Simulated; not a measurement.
# Simulated STM of Ag(110) with every third atom of each close-packed row removed

Aim: Tersoff-Hamann images and vacuum spectra of Ag(110) with every third atom of each close-packed row removed.

Method: plane-wave DFT, PBEsol, built-in PAW, in the first sound run; inputs show where later runs differ.

Report form: the programs' logs are mostly left out.

## 1. Set-up

The cell holds 14 atoms: 14 Ag. Its edges and angles: a = 4.090 Å, b = 8.676 Å, c = 22.784 Å, α = 90.0°, β = 90.0°, γ = 90.0°. Vacuum lies along c.

## 2. Relaxing the slab

The structure is relaxed first, because levels and dipoles at a surface follow the positions of the outer atoms.

Input file input.yaml:

```yaml
crystal:
  lattice:
    - [4.09, 0.0, 0.0]
    - [0.0, 8.6762002052, 0.0]
    - [0.0, 0.0, 22.7841334701]
  atoms:
    - { symbol: Ag, position: [0.0, 0.0, 0.3730666348] }
    - { symbol: Ag, position: [0.0, 0.33333333, 0.3730666348] }
    - { symbol: Ag, position: [0.0, 0.66666667, 0.3730666348] }
    - { symbol: Ag, position: [0.5, 0.16666667, 0.4365333174] }
    - { symbol: Ag, position: [0.5, 0.5, 0.4365333174] }
    - { symbol: Ag, position: [0.5, 0.83333333, 0.4365333174] }
    - { symbol: Ag, position: [0.0, 0.0, 0.5] }
    - { symbol: Ag, position: [0.0, 0.33333333, 0.5] }
    - { symbol: Ag, position: [0.0, 0.66666667, 0.5] }
    - { symbol: Ag, position: [0.5, 0.16666667, 0.5634666826] }
    - { symbol: Ag, position: [0.5, 0.5, 0.5634666826] }
    - { symbol: Ag, position: [0.5, 0.83333333, 0.5634666826] }
    - { symbol: Ag, position: [0.0, 0.0, 0.6269333652] }
    - { symbol: Ag, position: [0.0, 0.33333333, 0.6269333652] }
kpoints:
  mp_grid: { grid: [7, 4, 1] }
hamiltonian:
  xc: pbesol
scf:
  occupations: { method: fermi_dirac, width: 0.1 }
  convergence: { dr2_threshold: 1.0e-08 }
efield:
  axis: 3
  dipole_correction: true
  ramp_position: 0.97
  ramp_width: 0.06
relax:
  f_tol: 0.015
  max_steps: 90
  constraints: [{ sites: [0, 1, 2, 3, 4, 5] }]
output:
  write_potential: true
  write_density: true
  volumetric_format: npy
```

The run is started by

```bash
$ dft run input.yaml --threads 4 --pin off --max-ram 12288MiB --backend cpu --events-out ev --progress --plain --runs-dir out
```

Elapsed: 69 s, on 4 threads of AMD EPYC 9R14 (Zen 4), shared host; peak memory 2.9 GiB; 4.3 min of CPU time.

The steps of the relaxation:

| step | energy less that of the first step (eV) | largest force component (eV/Å) |
| --- | --- | --- |
| 1 | 0.0000 | 0.6258 |
| 2 | -0.1441 | 0.1640 |
| 3 | -0.1515 | 0.0120 |

Forces are held to the 4 operations that the run works with; a distortion that breaks them can't arise in this run.

The atoms that moved most (Å):

| atom | dx | dy | dz | length |
| --- | --- | --- | --- | --- |
| Ag13 | 0.000 | 0.022 | -0.230 | 0.231 |
| Ag14 | 0.000 | -0.022 | -0.230 | 0.231 |
| Ag8 | 0.000 | 0.008 | -0.073 | 0.073 |
| Ag7 | 0.000 | -0.008 | -0.073 | 0.073 |
| Ag11 | 0.000 | 0.005 | -0.056 | 0.057 |
| Ag12 | 0.000 | -0.005 | -0.056 | 0.057 |
| Ag9 | 0.000 | 0.000 | 0.038 | 0.038 |
| Ag10 | 0.000 | 0.000 | -0.030 | 0.030 |

Numbers from this step:

```
energy at zero smearing        : -105305.7751 eV
work function, upper face      : 4.308 eV
work function, lower face      : 4.341 eV
dipole along the normal        : 0.006482 e·Å
step between the vacuum levels : -0.03306 eV
```

The relaxation took 3 steps and lowered the energy by 0.15 eV; the largest force on the free atoms ends at 0.012 eV/Å.

The work function of the upper face is 4.31 eV.

## 3. Images and spectra

This step: plane-wave DFT, PBEsol, built-in PAW; Tersoff-Hamann images.

In the Tersoff-Hamann model the current follows the density of the states between the Fermi level and the bias, at the tip's place. That density is a faint tail, so the mesh is dense, empty bands are added and converged tightly, and narrow windows give the spectrum.

Input file input.yaml:

```yaml
crystal:
  lattice:
    - [4.09, 0.0, 0.0]
    - [0.0, 8.6762002052, 0.0]
    - [0.0, 0.0, 22.7841334701]
  atoms:
    - { symbol: Ag, position: [0.0, 1.7e-09, 0.3730666348] }
    - { symbol: Ag, position: [0.0, 0.3333333317, 0.3730666348] }
    - { symbol: Ag, position: [0.0, 0.6666666667, 0.3730666348] }
    - { symbol: Ag, position: [0.5, 0.1666666667, 0.4365333174] }
    - { symbol: Ag, position: [0.5, 0.5000000017, 0.4365333174] }
    - { symbol: Ag, position: [0.5, 0.8333333317, 0.4365333174] }
    - { symbol: Ag, position: [0.0, -0.0008924542, 0.496802965] }
    - { symbol: Ag, position: [0.0, 0.3342257875, 0.496802965] }
    - { symbol: Ag, position: [0.0, 0.6666666667, 0.5016847946] }
    - { symbol: Ag, position: [0.5, 0.1666666667, 0.5621700303] }
    - { symbol: Ag, position: [0.5, 0.5006320075, 0.5609957159] }
    - { symbol: Ag, position: [0.5, 0.8327013258, 0.5609957159] }
    - { symbol: Ag, position: [0.0, 0.0025820498, 0.6168599755] }
    - { symbol: Ag, position: [0.0, 0.3307512835, 0.6168599755] }
kpoints:
  mp_grid: { grid: [14, 8, 1] }
hamiltonian:
  xc: pbesol
scf:
  occupations: { method: fermi_dirac, width: 0.05 }
  convergence: { dr2_threshold: 1.0e-09 }
  n_extra_bands: 28
efield:
  axis: 3
  dipole_correction: true
  ramp_position: 0.97
  ramp_width: 0.06
output:
  band_densities:
    - { e_range: [-0.3, 0] }
    - { e_range: [-1.0, 0] }
    - { e_range: [-2.0, 0] }
    - { e_range: [0, 0.3] }
    - { e_range: [0, 1.0] }
    - { e_range: [0, 2.0] }
    - { e_range: [-2.0, -1.8] }
    - { e_range: [-1.8, -1.6] }
    - { e_range: [-1.6, -1.4] }
    - { e_range: [-1.4, -1.2] }
    - { e_range: [-1.2, -1.0] }
    - { e_range: [-1.0, -0.8] }
    - { e_range: [-0.8, -0.6] }
    - { e_range: [-0.6, -0.4] }
    - { e_range: [-0.4, -0.2] }
    - { e_range: [-0.2, 0.0] }
    - { e_range: [0.0, 0.2] }
    - { e_range: [0.2, 0.4] }
    - { e_range: [0.4, 0.6] }
    - { e_range: [0.6, 0.8] }
    - { e_range: [0.8, 1.0] }
    - { e_range: [1.0, 1.2] }
    - { e_range: [1.2, 1.4] }
    - { e_range: [1.4, 1.6] }
    - { e_range: [1.6, 1.8] }
    - { e_range: [1.8, 2.0] }
  band_residual_tolerance: 0.0001
  dos: { projected: true, e_range: [-5, 4] }
  write_potential: true
  write_density: true
  volumetric_format: npy
```

Wall time 2 min (4 threads); peak memory 6.2 GiB; 7.8 min of CPU time.

Numbers from this step:

```
energy at zero smearing        : -105305.8330 eV
work function, upper face      : 4.265 eV
work function, lower face      : 4.303 eV
dipole along the normal        : 0.007320 e·Å
decay constant at -0.3 V       : 1.168 Å⁻¹
decay constant at -1 V         : 1.164 Å⁻¹
decay constant at -2 V         : 1.177 Å⁻¹
decay constant at +0.3 V       : 1.144 Å⁻¹
decay constant at +1 V         : 1.098 Å⁻¹
decay constant at +2 V         : 0.9022 Å⁻¹
step between the vacuum levels : -0.03733 eV
```

Tip height over the top atom over a1 and a2. Constant current at the density 4.821e-04 e/Å^3, sample bias +1 V.

Ten even steps from '0' (1.73 Å) to '9' (2.80 Å), each cell a mean:
```
999998888877777777777888889999
888888877777666666677777888888
777777666666555555566666677777
555555555444444444444455555555
333333333333333333333333333333
111111111111222222211111111111
000000000011111111111000000000
000000000011111111111000000000
111111111122222222222111111111
333333333333333333333333333333
555555555444444444444455555555
777777766666655555666666777777
888888877777666666677777888888
999999888877777777777888899999
999999998888777777788889999999
999999998888777777788889999999
999999988887777777778888999999
999999988887777777778888999999
999999988887777777778888999999
999999988887777777778888999999
999999998888777777788889999999
999999998888777777788889999999
```
Columns: a1 from 0 to 0.967; rows upwards: a2 from 0 to 0.967.

Tip height over the top atom over a1 and a2. Constant current at the density 1.639e-04 e/Å^3, sample bias +2 V.

Values in Å, 12 rows by 16 columns, each cell a mean:
```
4.13 4.12 4.11 4.09 4.06 4.03 4.01 3.99 3.99 4.00 4.02 4.04 4.07 4.10 4.12 4.13
3.95 3.94 3.93 3.91 3.88 3.86 3.83 3.82 3.82 3.83 3.84 3.87 3.89 3.92 3.93 3.94
3.67 3.67 3.65 3.64 3.62 3.60 3.59 3.58 3.58 3.58 3.59 3.61 3.63 3.65 3.66 3.67
3.46 3.46 3.45 3.44 3.43 3.42 3.41 3.41 3.41 3.41 3.42 3.43 3.44 3.45 3.45 3.46
3.53 3.52 3.51 3.50 3.49 3.48 3.47 3.46 3.46 3.46 3.47 3.48 3.50 3.51 3.52 3.53
3.78 3.78 3.76 3.75 3.72 3.70 3.69 3.67 3.67 3.68 3.69 3.71 3.73 3.76 3.77 3.78
4.03 4.03 4.01 3.99 3.96 3.94 3.91 3.90 3.90 3.91 3.92 3.95 3.98 4.00 4.02 4.03
4.18 4.18 4.16 4.14 4.11 4.08 4.06 4.04 4.03 4.05 4.07 4.09 4.12 4.15 4.17 4.18
4.27 4.26 4.24 4.22 4.19 4.16 4.13 4.12 4.11 4.12 4.14 4.17 4.20 4.23 4.25 4.26
4.29 4.29 4.27 4.24 4.22 4.19 4.16 4.14 4.14 4.15 4.17 4.20 4.23 4.26 4.28 4.29
4.29 4.28 4.26 4.24 4.21 4.18 4.15 4.13 4.13 4.14 4.16 4.19 4.22 4.25 4.27 4.28
4.24 4.24 4.22 4.20 4.17 4.14 4.11 4.09 4.09 4.10 4.12 4.15 4.18 4.21 4.23 4.24
```
Columns: a1 from 0 to 0.967; rows upwards: a2 from 0 to 0.967.

Tip height over the top atom over a1 and a2. Constant current at the density 3.866e-06 e/Å^3, sample bias -0.3 V.

Ten even steps from '_' (3.63 Å) to '@' (4.17 Å), each cell a mean:
```
@@@@@@@@@@@@%%%%%%%%%%##################%%%%%%%%%%@@@@@@@@@@
%%%%%%%%%%%%%%##################################%%%%%%%%%%%%
##########****************++++++++++****************########
++++++++++++======================================++++++++++
------------------::::::::::::::::::::::::::----------------
............................................................
____________________________________________________________
____________________________________________________________
............................................................
--------------------::::::::::::::::::::::------------------
++++++++++++++==================================++++++++++++
############**************************************##########
%%%%%%%%%%%%%%##################################%%%%%%%%%%%%
@@@@@@@@@@@@%%%%%%%%%%%%##############%%%%%%%%%%%%@@@@@@@@@@
@@@@@@@@@@@@@@@@%%%%%%%%%%%%%%%%%%%%%%%%%%%%%%@@@@@@@@@@@@@@
@@@@@@@@@@@@@@@@%%%%%%%%%%%%######%%%%%%%%%%%%@@@@@@@@@@@@@@
@@@@@@@@@@@@@@@@%%%%%%%%%%##########%%%%%%%%%%@@@@@@@@@@@@@@
@@@@@@@@@@@@@@%%%%%%%%%%##############%%%%%%%%%%@@@@@@@@@@@@
@@@@@@@@@@@@@@%%%%%%%%%%##############%%%%%%%%%%@@@@@@@@@@@@
@@@@@@@@@@@@@@@@%%%%%%%%%%##########%%%%%%%%%%@@@@@@@@@@@@@@
@@@@@@@@@@@@@@@@%%%%%%%%%%%%%%##%%%%%%%%%%%%%%@@@@@@@@@@@@@@
@@@@@@@@@@@@@@@@%%%%%%%%%%%%%%##%%%%%%%%%%%%%%@@@@@@@@@@@@@@
```
Columns: a1 from 0 to 0.967; rows upwards: a2 from 0 to 0.967.

Tip height over the top atom over a1 and a2. Constant current at the density 6.711e-04 e/Å^3, sample bias -2 V.

Ten even steps from '_' (1.63 Å) to '@' (2.82 Å), each cell a mean:
```
@@@@@@@@@@%%%%%%%%%%##########**##########%%%%%%%%%%@@@@@@@@
%%%%%%%%%%%%%%########******************########%%%%%%%%%%%%
############**********++++++++++++++++++**********##########
++++++++++++++++==========----------==========++++++++++++++
------------------::::::::::::::::::::::::::----------------
............................................................
____________________________________________________________
____________________________________________________________
............................................................
====----------------::::::::::::::::::::::----------------==
++++++++++++++++============------============++++++++++++++
##############********++++++++++++++++++********############
%%%%%%%%%%%%%%########******************########%%%%%%%%%%%%
@@@@@@@@@@@@%%%%%%%%######################%%%%%%%%@@@@@@@@@@
@@@@@@@@@@@@@@%%%%%%%%##################%%%%%%%%@@@@@@@@@@@@
@@@@@@@@@@@@@@@@%%%%%%%%##############%%%%%%%%@@@@@@@@@@@@@@
@@@@@@@@@@@@@@%%%%%%%%##################%%%%%%%%@@@@@@@@@@@@
@@@@@@@@@@@@@@%%%%%%%%##################%%%%%%%%@@@@@@@@@@@@
@@@@@@@@@@@@@@%%%%%%%%##################%%%%%%%%@@@@@@@@@@@@
@@@@@@@@@@@@@@%%%%%%%%##################%%%%%%%%@@@@@@@@@@@@
@@@@@@@@@@@@@@@@%%%%%%%%##############%%%%%%%%@@@@@@@@@@@@@@
@@@@@@@@@@@@@@%%%%%%%%##################%%%%%%%%@@@@@@@@@@@@
```
Columns: a1 from 0 to 0.967; rows upwards: a2 from 0 to 0.967.

Density over a1 and a2. Constant height 4 Å over the top atom, sample bias +0.3 V.

Values in units of 1e-6 e/Å³, 12 rows by 16 columns, each cell a mean:
```
7.4 7.3 7.2 7.0 6.7 6.5 6.3 6.2 6.1 6.2 6.4 6.6 6.8 7.1 7.3 7.4
5.5 5.4 5.4 5.2 5.1 4.9 4.8 4.8 4.7 4.8 4.9 5.0 5.1 5.3 5.4 5.5
3.4 3.4 3.4 3.3 3.3 3.2 3.2 3.2 3.2 3.2 3.2 3.3 3.3 3.3 3.4 3.4
2.4 2.4 2.4 2.4 2.4 2.4 2.4 2.4 2.4 2.4 2.4 2.4 2.4 2.4 2.4 2.4
2.7 2.7 2.7 2.7 2.6 2.6 2.6 2.6 2.6 2.6 2.6 2.6 2.7 2.7 2.7 2.7
4.1 4.1 4.1 4.0 3.9 3.8 3.8 3.7 3.7 3.7 3.8 3.9 3.9 4.0 4.1 4.1
6.4 6.3 6.2 6.0 5.8 5.6 5.5 5.4 5.4 5.4 5.6 5.7 5.9 6.1 6.2 6.3
8.0 7.9 7.7 7.5 7.2 6.9 6.7 6.6 6.5 6.6 6.8 7.0 7.3 7.6 7.8 7.9
8.5 8.4 8.2 7.9 7.6 7.3 7.1 6.9 6.9 7.0 7.2 7.4 7.7 8.0 8.3 8.4
8.3 8.2 8.0 7.7 7.4 7.2 7.0 6.8 6.8 6.9 7.0 7.3 7.6 7.9 8.1 8.3
8.4 8.3 8.1 7.8 7.5 7.2 7.0 6.9 6.8 6.9 7.1 7.4 7.6 7.9 8.2 8.3
8.4 8.3 8.1 7.9 7.5 7.3 7.0 6.9 6.8 6.9 7.1 7.4 7.7 8.0 8.2 8.4
```
Columns: a1 from 0 to 0.967; rows upwards: a2 from 0 to 0.967.

Local density of states 4 A over the top atom against energy, zero at the Fermi level; values in e/(Å³ eV):

| energy (eV) | mean over the cell | over Ag (atom 13) |
| --- | --- | --- |
| -1.90 | 1.3e-6 | 2.1e-6 |
| -1.70 | 1.6e-6 | 2.9e-6 |
| -1.50 | 2.6e-6 | 4.6e-6 |
| -1.30 | 6.6e-6 | 1.1e-5 |
| -1.10 | 1.2e-5 | 1.9e-5 |
| -0.90 | 2.5e-5 | 3.9e-5 |
| -0.70 | 1.5e-5 | 2.5e-5 |
| -0.50 | 1.8e-5 | 2.8e-5 |
| -0.30 | 1.4e-5 | 2.2e-5 |
| -0.10 | 1.0e-5 | 1.5e-5 |
| 0.10 | 1.5e-5 | 2.2e-5 |
| 0.30 | 1.6e-5 | 2.3e-5 |
| 0.50 | 1.8e-5 | 2.5e-5 |
| 0.70 | 2.0e-5 | 3.2e-5 |
| 0.90 | 2.6e-5 | 4.4e-5 |
| 1.10 | 7.9e-5 | 1.3e-4 |
| 1.30 | 1.3e-4 | 1.9e-4 |
| 1.50 | 2.5e-4 | 3.7e-4 |
| 1.70 | 1.6e-4 | 2.5e-4 |
| 1.90 | 1.0e-4 | 1.7e-4 |

States from 0 to 2 eV. Table of planar mean of the window's density by height over the top atom:

| height over the top atom (Å) | planar mean of the window's density (e/Å³) |
| --- | --- |
| 1.50 | 0.0115 |
| 1.75 | 0.00796 |
| 2.00 | 0.00536 |
| 2.25 | 0.00354 |
| 2.50 | 0.00232 |
| 2.75 | 0.00151 |
| 3.00 | 9.7e-4 |
| 3.25 | 6.3e-4 |
| 3.50 | 4.0e-4 |
| 3.75 | 2.6e-4 |
| 4.00 | 1.6e-4 |
| 4.25 | 1.0e-4 |
| 4.50 | 6.6e-5 |
| 4.75 | 4.2e-5 |
| 5.00 | 2.6e-5 |
| 5.25 | 1.7e-5 |
| 5.50 | 1.1e-5 |
| 5.75 | 6.6e-6 |
| 6.00 | 4.2e-6 |
| 6.25 | 2.6e-6 |
| 6.50 | 1.6e-6 |
| 6.75 | 1.0e-6 |
| 7.00 | 6.1e-7 |

Projected DOS per atom over height of the atomic layer and energy from the Fermi level. Layers: Ag3 Ag3 Ag3 Ag3 Ag2 from below.

Ten even steps from '_' (0.05 states/eV) to '@' (4.67 states/eV), each cell a mean:
```
__________
__________
__________
__________
__________
__________
__________
__________
__________
__________
__________
__________
__________
__________
__________
__________
==========
@@%%++%%@@
@@++****@@
@@--++==##
%%##**##**
++##==**##
```
Columns: height of the atomic layer (Å) from 8.5 to 14.1 (not evenly spaced); rows upwards: energy from the Fermi level (eV) from -4.97 to 3.92.

Band density in the cb plane at fractional x = 0.000, with atoms of Ag within 0.2 Å of it.

Values in units of 1e-2 Å⁻³, 12 rows by 16 columns, each cell a mean:
```
0.0 0.0 0.0 0.1 0.4 1.0 0.3 0.4 1.3 0.3 0.4 0.7 0.3 0.0 0.0 0.0
0.0 0.0 0.0 0.1 0.3 0.4 0.2 0.3 0.3 0.2 0.3 0.4 0.2 0.0 0.0 0.0
0.0 0.0 0.0 0.1 0.3 0.4 0.2 0.2 0.4 0.3 0.2 0.2 0.1 0.0 0.0 0.0
0.0 0.0 0.0 0.1 0.5 1.2 0.3 0.3 1.7 0.4 0.1 0.1 0.0 0.0 0.0 0.0
0.0 0.0 0.0 0.1 0.4 0.8 0.2 0.3 1.2 0.4 0.2 0.1 0.0 0.0 0.0 0.0
0.0 0.0 0.0 0.1 0.3 0.4 0.2 0.2 0.3 0.3 0.2 0.2 0.1 0.0 0.0 0.0
0.0 0.0 0.0 0.1 0.3 0.4 0.2 0.3 0.4 0.2 0.3 0.4 0.2 0.0 0.0 0.0
0.0 0.0 0.0 0.1 0.4 1.3 0.3 0.4 1.9 0.3 0.5 0.9 0.3 0.0 0.0 0.0
0.0 0.0 0.0 0.1 0.4 1.0 0.3 0.4 1.2 0.3 0.4 0.7 0.3 0.0 0.0 0.0
0.0 0.0 0.0 0.1 0.3 0.4 0.2 0.3 0.3 0.2 0.2 0.3 0.2 0.0 0.0 0.0
0.0 0.0 0.0 0.1 0.3 0.4 0.2 0.3 0.4 0.2 0.2 0.3 0.2 0.0 0.0 0.0
0.0 0.0 0.0 0.1 0.4 1.3 0.3 0.5 1.8 0.3 0.6 1.0 0.3 0.0 0.0 0.0
```
Columns run along c (16.0 Å, from fractional 0.13 to 0.84 of the cell), rows up along b (8.7 Å). Atoms in or near the plane, at fractional coordinates: Ag at (0.37, 0.00), Ag at (0.37, 0.33), Ag at (0.37, 0.67), Ag at (0.50, 0.00), Ag at (0.50, 0.33), Ag at (0.50, 0.67), Ag at (0.62, 0.00), Ag at (0.62, 0.33).

[end of part 1 of 3]

[Logs are printed without paths, hosts, clocks, repeated set-up lines and the standing remarks that a program may print on its own settings, such as how far it seeks lower states.]

[Hosts, paths, dates, database ids (printed as entryN), source tags and the programs' standing remarks are cut or masked in the printed files.]
